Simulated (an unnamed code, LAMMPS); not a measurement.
# An extra electron or hole in a frame of aqueous Zn2+ and Br-, 2.1 mol of salt per kg of water from 300 K (81 atoms), part 2 of 5

Does an extra electron or hole in a frame of aqueous Zn2+ and Br-, 2.1 mol of salt per kg of water from 300 K (81 atoms) stay spread out, or do the atoms trap it?

unnamed code; Kohn-Sham DFT, PBE+D4, PAW (set soft_2), plane waves.

The cell: 26 O, 52 H, 1 Zn and 2 Br. The network of contacts between molecules at the start is that of the classical potential that made the cell. Only the Γ point is sampled, in a cell whose shortest periodic width is 9 Å. The liquid is relaxed first.

So far. Step 2 (Single point at the start): The r.m.s. force at the start is 0.59 eV/Å. Step 3 (Relaxation): The relaxation converged after 23 steps, 5.43 eV below its start, with a largest force component of 0.040 eV/Å.

### Step 4. Single point at the relaxed geometry

The electronic structure is read at the final geometry, in a run of its own.

Contents of input.yaml:

```yaml
crystal:
  lattice:
    - [9.40369, 0.0, 0.0]
    - [0.0, 9.40369, 0.0]
    - [0.0, 0.0, 9.40369]
  atoms:
    - { symbol: O, position: [0.14416, 0.41742, 0.70003] }
    - { symbol: H, position: [0.20198, 0.50275, 0.67529] }
    - { symbol: H, position: [0.20611, 0.33443, 0.67812] }
    - { symbol: O, position: [0.75593, 0.04443, 0.65274] }
    - { symbol: H, position: [0.82711, 0.07205, 0.72782] }
    - { symbol: H, position: [0.81601, 0.99469, 0.58191] }
    [... 69 atom lines left out ...]
    - { symbol: O, position: [0.48545, 0.58066, 0.16297] }
    - { symbol: H, position: [0.41485, 0.65845, 0.16961] }
    - { symbol: H, position: [0.56717, 0.62434, 0.21323] }
    - { symbol: Zn, position: [0.704, 0.4744, 0.78666] }
    - { symbol: Br, position: [0.61715, 0.06551, 0.10166] }
    - { symbol: Br, position: [0.23601, 0.8974, 0.85298] }
kpoints:
  mp_grid: { grid: [1, 1, 1] }
hamiltonian:
  xc: pbe
  dispersion: d4
scf:
  occupations: { method: fixed }
output:
  forces: true
  stress: true
  populations: true
  dos:
    method: { smearing: { sigma: 0.08 } }
    de: 0.1
    projected: { site_lists: { Br: [Br], H: [H], O: [O], Zn: [Zn] } }
  eigenvalues: true
  write_density: true
  write_potential: true
  volumetric_format: npy
```

Started as:

```sh
$ dft run input.yaml --threads 4 --pin off --max-ram 8192MiB --backend cpu --events-out ev --progress --plain --runs-dir out
```

Numbers of over 12 decimals in the logs are rounded to 6 here.

The program printed:

```text
[...]
Crystal: 81 atoms, lattice volume = 831.563 Å³
Basis set: ecut = 420 eV, 16279 PW (Γ), exchange–correlation on 128×128×128 points (8 copies of the dense FFT grid, shifted against one another)
Bands: 198, of which v1, the nominal top of the filled ones, is band 117 counted from 1 (116 counted from 0)
Symmetry: 1 space group operations
[...]
k-points: 1
[...]
SCF iter   1: F=—  HF=-24483.741826 eV  |F-HF|=—  |Δ(HF+E_count)|=         —  Δρ=2.75e-3  dr2=9.50e-2  ethr=1.77e-3  ⟨swp⟩=5.0  Hψ=722  notcnv=0  defer=76
[...]
SCF iter   9: F=-24483.667370 eV  HF=-24483.667370 eV  |F-HF|=6.42e-9  |Δ(HF+E_count)|=   8.44e-8  Δρ=1.16e-6  dr2=1.10e-8  ethr=4.27e-11  ⟨swp⟩=21.0  Hψ=1969  notcnv=0
SCF 1 converged in 9 iterations: F = -24483.667370 eV  dr2 = 1.10e-8
[...]
WARN: The input density's exchange-correlation potential varies sharply where the density is thin. Do not read a vacuum level from v_tot or v_xc, or from such a field of the output density. On a cell that repeats whose density bears no net charge and no dipole along the vacuum's axis use v_es (v_loc + v_h of the components); [...]
SCF converged after 9 iterations
Free energy (F): -24483.667370 eV
[...]
Internal energy: -24483.667370 eV  (E = F + TS)
E sigma→0 (E₀):  -24483.667370 eV
Fermi energy:    -1.334600 eV
[...]
--- Forces (eV/Å), atoms counted from 1 ---
  atom   1  O     -0.00821361    -0.00666935     0.00067146
  atom   2  H      0.00573403     0.00255687    -0.00085126
  atom   3  H     -0.00041241     0.00453376     0.00050993
  atom   4  O     -0.00844979     0.01671120    -0.00390360
  atom   5  H     -0.00574184     0.00261911    -0.00789274
  atom   6  H      0.01195870    -0.00418942     0.00201172
  atom   7  O     -0.00234164     0.01592183     0.00606771
  atom   8  H      0.00200370     0.00184050    -0.00195086
  atom   9  H      0.00227380    -0.01956864    -0.00701435
  atom  10  O      0.00529260    -0.01864852    -0.00423823
  atom  11  H     -0.00437538     0.00520284     0.00063046
  atom  12  H     -0.00229344     0.00663574    -0.00018723
  atom  13  O      0.00844667     0.02085020     0.00977572
  atom  14  H     -0.00174664    -0.00166442     0.00151256
[...]
atom  80  Br    -0.00199328     0.01354483     0.01128135
  atom  81  Br     0.00532023    -0.00441376     0.00098145
  max |Σ_I F_I| component: 2.03e-5 eV/Å
--- Stress (GPa, compression-positive) ---
       -0.092262      -0.130719      -0.092484
       -0.130719      -0.479859      -0.096641
       -0.092485      -0.096641      -0.032841
  P = ⅓ Tr σ = -0.2017 GPa (-2.017 kbar)
--- Band table (eV) ---
[...]
--- Löwdin populations: 81 sites ---
  site symbol       q [e]
     0      O      6.6787
     1      H      0.6130
     2      H      0.6094
[...]
80     Br      7.4833
  spilling = 0.010128 (of n_electrons = 234.000000)
```

It took 6.8 s on 4 threads of Intel Xeon 6975P-C (Granite Rapids), shared host; peak memory 0.97 GiB.

The program notes that the exchange-correlation potential is rough where the density is thin.

Numbers from this run:

```
free energy                                      : -24483.6674 eV
free energy per atom                             : -302.2675 eV/atom
SCF cycles                                       : 9
pressure                                         : -0.2017 GPa
r.m.s. force component                           : 0.01006 eV/Å
longest force                                    : 0.05791 eV/Å
Fermi energy                                     : -1.335 eV
gap (highest filled to lowest empty level) : 4.054 eV
spilling of the projection                       : 0.01013
```

Löwdin charges by element (they lack the spilled electrons, 0.029 e an atom on average):

```csv
element,coordination,atoms,mean charge (e),spread,least,most
Br,all,2,-0.519,0.0356,-0.554,-0.483
H,all,52,0.385,0.0112,0.354,0.405
O,all,26,-0.696,0.0317,-0.771,-0.661
Zn,all,1,1.49,0,1.49,1.49
```

Density of states as counts of states in windows of 1 eV (from the Fermi level), total and the larger projections:

```csv
from (eV),to (eV),total,O p,H s,Br p,Zn d
-10,-9,0.0,0.0,0.0,0.0,0.0
-9,-8,1.5,1.0,0.4,0.0,0.0
-8,-7,29.2,20.2,8.3,0.1,0.1
-7,-6,21.4,14.9,6.0,0.1,0.0
-6,-5,6.0,3.4,0.4,0.0,1.7
-5,-4,24.7,16.3,2.0,0.1,3.8
-4,-3,23.2,17.1,1.2,0.2,2.5
-3,-2,12.5,10.3,0.3,0.1,1.0
-2,-1,45.1,43.3,0.2,0.5,0.5
-1,0,13.2,3.4,0.2,9.1,0.4
0,1,1.2,0.1,0.0,1.1,0.0
1,3,0.0,0.0,0.0,0.0,0.0
3,4,0.2,0.0,0.1,0.0,0.0
4,5,1.8,0.0,1.1,0.0,0.0
```

The curve was stored every 0.10 eV, coarse against its broadening of 0.08 eV, so these counts are rough.

With fixed occupations the program's Fermi level is the highest filled level; weight inside the gap is the broadening of levels at its edges.

Between -20 and -10 eV lie 56 more states.

The levels nearest the highest filled one (over half full), pooled over k-points and spins:

```csv
level less the highest filled one (eV),occupation
-0.733,2
-0.696,2
-0.488,2
-0.301,2
-0.214,2
0,2
4.05,0
5.99,0
6.10,0
6.28,0
6.42,0
6.47,0
```

Electrostatic potential energy in the ac plane at fractional y = 0.457, with atoms of O and H and Zn within 0.2 Å of it. With pseudopotentials it is smooth inside the atoms' cores, unlike the true potential.

Ten even steps from '0' (-37 eV) to '9' (5 eV), each cell a mean:
```
99999999999999999999789999
99999999999999999999999999
99889999999999998767899999
99889999999999986212589999
99999999999999984000379999
99966899999999984000389999
99600489999999997323688988
89600389999999999878875677
89976789999999999999963587
99999999999999999999986789
99999999999999999999865899
99999999999999899999987899
99999999999997579999999999
99999999999997479999635899
99999999999998889997000589
99899999999988899987000148
72159999999976899988634117
50018999999976899999998778
60028999999998999999999999
83069999999999999999999999
83069999999999999999999999
98789999999999999999999999
99999999999999999999999999
99999999999999999999899999
```
Columns run along a (9.4 Å; values clipped at the 3rd and 97th percentile), rows up along c (9.4 Å). Atoms in or near the plane, at fractional coordinates: O at (0.08, 0.25), H at (0.08, 0.15), O at (0.82, 0.37), H at (0.91, 0.31), Zn at (0.70, 0.79).

Valence density in the ac plane at fractional y = 0.457, with atoms of O and H and Zn within 0.2 Å of it. It is the smooth field of the valence electrons, not physical close to the nuclei.

Ten steps, logarithmic in the rise over the least value, from '_' (0 e/Å³) to '@' (23 e/Å³), each cell a mean:
```
__......____________________________..::--::..______
__......____________________________..::::..________
____....__________________....__....::::....________
______..____________________....::==++==::..________
____........__________________..--##@@%%--..________
__..::----::..________________..--**@@##--....______
__..==++**==::__________________..--==--::::::::....
....==++**==::____________________......::--==--::::
....::------..________________..________::--====::..
______......________________......______..------..__
____________________________......______..::::::____
____________________________....__________......____
__________________________..::..________..::::..____
__________________________::::::______..--++==::..__
________________________..::::::..__..--++##**==..__
..::::..________________..::::....__..--++##**++--..
--++++==::______________..::::..____..::--======--::
==####**--..____________......__________..........::
==****++::______________....______________________..
::==++--..__________________________________________
..----::____________________________________________
__....______________________________________________
______________________________________......________
__......____________________________..::--::..______
```
Columns run along a (9.4 Å), rows up along c (9.4 Å). Atoms in or near the plane, at fractional coordinates: O at (0.08, 0.25), H at (0.08, 0.15), O at (0.82, 0.37), H at (0.91, 0.31), Zn at (0.70, 0.79).

The highest filled and lowest empty levels differ by 4.05 eV (at Γ alone); a semilocal functional tends to put such gaps too low. In a disordered cell it changes from sample to sample and from frame to frame. Mean Löwdin charges: Br -0.52, H +0.38, O -0.70, Zn +1.49 e (they miss 1.0 % of the electrons, so they add up to more than the cell's charge). The largest share in the top eV of filled states is Br p (71 % of the projected weight), and in the lowest eV of empty states H s (65 % of the projected weight).

### Step 5. An extra electron, atoms held

The electron count changes by one with the atoms held: a vertical process, on a uniform background, with spin and a narrow Fermi–Dirac smearing. Its energy against the neutral cell hangs on the program's zero of potential.

Contents of input.yaml:

```yaml
crystal:
  lattice:
    - [9.40369, 0.0, 0.0]
    - [0.0, 9.40369, 0.0]
    - [0.0, 0.0, 9.40369]
  atoms:
    [... the 81 atom lines of step 4 ...]
total_charge: -1
kpoints:
  mp_grid: { grid: [1, 1, 1] }
hamiltonian:
  xc: pbe
  dispersion: d4
scf:
  occupations: { method: fermi_dirac, width: 0.01 }
  lower_state_search: "off"
output:
  forces: true
  stress: true
  populations: true
  dos:
    method: { smearing: { sigma: 0.15 } }
    de: 0.1
    projected: { site_lists: { Br: [Br], H: [H], O: [O], Zn: [Zn] } }
  eigenvalues: true
  write_density: true
  write_potential: true
  volumetric_format: npy
magnetization:
  spin_polarized: true
  initial_magnetization: 1
```

The program printed:

```text
[...]
Crystal: 81 atoms, lattice volume = 831.563 Å³
Basis set: ecut = 420 eV, 16279 PW (Γ), exchange–correlation on 128×128×128 points (8 copies of the dense FFT grid, shifted against one another)
Bands: 199, of which v1, the nominal top of the filled ones, is band 118 counted from 1 (117 counted from 0)
Symmetry: 1 space group operations
[...]
k-points: 1
[... 9 lines on functional and potentials left out ...]
Starting moments: Σ|m| = 1 μB on 81 of 81 sites
[...]
SCF iter   1: F=—  HF=-24502.977520 eV  |F-HF|=—  |Δ(HF+E_count)|=         —  Δρ=4.99e-2 (↑4.98e-2 ↓4.99e-2)  dr2=7.57e1  dr2_m=9.69e-2  M=1.000 μB ∫|m|=1.052 μB  β_m=1.00  ethr=3.10e-3  ⟨swp⟩=6.0  Hψ=1844  notcnv=0  defer=52
[...]
spin=Collinear: Resta preconditioning applied to the charge; magnetization (m = ρ↑ − ρ↓) channel mixes plain (no charge-response kernel on spin).
SCF iter   2: F=—  HF=-24485.500830 eV  |F-HF|=—  |Δ(HF+E_count)|=         —  Δρ=2.62e-2 (↑2.56e-2 ↓2.62e-2)  dr2=1.76e1  dr2_m=3.37e-2  M=0.996 μB ∫|m|=1.057 μB  β_m=0.30  ethr=3.10e-3  ⟨swp⟩=3.0  Hψ=712  notcnv=0  defer=146
[...]
SCF iter   7: F=—  HF=-24481.043487 eV  |F-HF|=—  |Δ(HF+E_count)|=   1.80e-2  Δρ=9.41e-4 (↑8.12e-4 ↓9.41e-4)  dr2=2.99e-3  dr2_m=4.98e-3  M=0.295 μB ∫|m|=0.328 μB  β_m=0.30  ethr=8.96e-6  ⟨swp⟩=3.0  Hψ=454  notcnv=0  defer=150
[...]
spin-set hold released at iteration 7 (site moments contracting): the magnetisation degrees of freedom join the quasi-Newton model from the next iteration; the mixer history was flushed
SCF iter   8: F=—  HF=-24481.047272 eV  |F-HF|=—  |Δ(HF+E_count)|=   3.78e-3  Δρ=6.98e-4 (↑6.33e-4 ↓6.98e-4)  dr2=1.35e-3  dr2_m=3.00e-3  M=0.219 μB ∫|m|=0.247 μB  β_m=0.65  ethr=1.27e-6  ⟨swp⟩=2.0  Hψ=388  notcnv=0  defer=150
[...]
SCF iter  16: F=-24481.054844 eV  HF=-24481.054844 eV  |F-HF|=1.02e-10  |Δ(HF+E_count)|=   1.65e-9  Δρ=1.38e-7 (↑1.28e-7 ↓1.38e-7)  dr2=1.72e-10  dr2_m=7.85e-11  M=0.000 μB ∫|m|=0.000 μB  ethr=1.12e-12  ⟨swp⟩=6.0  Hψ=1948  notcnv=0
WARN: the starting moments were not kept: the SCF closed with an absolute magnetisation of 2.4e-5 μB, where they sum to 1 μB in size (81 sites). That is at most 0.1 of that sum. Measured as dr2_m measures the in/out step, that magnetisation stands 5.0e-12 eV from none, [...]
SCF 1 converged in 16 iterations: F = -24481.054844 eV  dr2 = 1.72e-10
[...]
SCF converged after 16 iterations
Magnetization: 0.0000 μB (117.5000 up, 117.5000 down)
Absolute magnetization: 0.0000 μB (∫|ρ↑−ρ↓|, with the PAW one-centre terms)
[...]
Per-site moments (μB) at R_I (Å): [(-6.5213645125676045e-9, 0.410612), (2.4536486372451248e-8, 0.411184), (2.7726772031726467e-8, 0.410612), (-2.6983606007756534e-8, 0.408691), (3.198347575533363e-8, [...]
Free energy (F): -24481.054844 eV
[...]
Internal energy: -24481.040981 eV  (E = F + TS)
E sigma→0 (E₀):  -24481.047913 eV
Entropy (-TS):   -0.013863 eV (-0.171 meV/atom)
Fermi energy:    2.645833 eV
[...]
--- Forces (eV/Å), atoms counted from 1 ---
  atom   1  O     -0.03740742    -0.01493937     0.00901452
  atom   2  H      0.03259463     0.04779538    -0.01291094
  atom   3  H      0.02091959    -0.02325580    -0.01482846
  atom   4  O     -0.03150938     0.06009999     0.03907339
  atom   5  H      0.00623442     0.01204719     0.00167569
  atom   6  H      0.02970877    -0.04624059    -0.06473680
  atom   7  O     -0.03290278    -0.01689739     0.03864758
  atom   8  H     -0.02706140    -0.00925089    -0.00394055
  atom   9  H      0.01987452    -0.06721899    -0.04975054
  atom  10  O      0.06534394    -0.02702293    -0.01769295
  atom  11  H     -0.00384694     0.02556806    -0.00966397
  atom  12  H     -0.03554461     0.01891445    -0.00386090
  atom  13  O     -0.05561631     0.08444377     0.02987716
  atom  14  H      0.08239362     0.02086120     0.02243968
[...]
atom  80  Br    -0.00496330     0.04108301     0.00499668
  atom  81  Br     0.01003403    -0.01137160    -0.05236957
  max |Σ_I F_I| component: 5.57e-6 eV/Å
--- Stress (GPa, compression-positive) ---
        0.346349      -0.091130      -0.097602
       -0.091130      -0.009764      -0.089569
       -0.097602      -0.089569       0.335732
  P = ⅓ Tr σ = 0.2241 GPa (2.241 kbar)
--- Band table (eV) ---
[...]
--- Löwdin populations: 81 sites ---
  site symbol       q [e]    m [muB]
     0      O      6.6858     0.0000
     1      H      0.6231     0.0000
     2      H      0.6198     0.0000
[...]
80     Br      7.4898     0.0000
  spilling = 0.010451 (of n_electrons = 235.000000)
```

Run time: 16 s. Hardware: 4 threads; peak memory 1.4 GiB.

The program notes that starting moments were not kept.

An extra electron, atoms held: the energy stands 2.61 eV above that of the reference. An odd electron should give 1 μB; this run ended with the carrier shared between both spins.

The levels nearest the highest filled one (over half full), pooled over k-points and spins:

```csv
level less the highest filled one (eV),occupation
-4.03,1
-4.03,1
0,0.5
0,0.5
1.95,0
1.95,0
2.09,0
2.09,0
```

[end of part 2 of 5]

[Logs are printed without paths, hosts, clocks, repeated set-up lines and the standing remarks that a program may print on its own settings, such as how far it seeks lower states.]

[Hosts, paths, dates, database ids (printed as entryN), source tags and the programs' standing remarks are cut or masked in the printed files.]
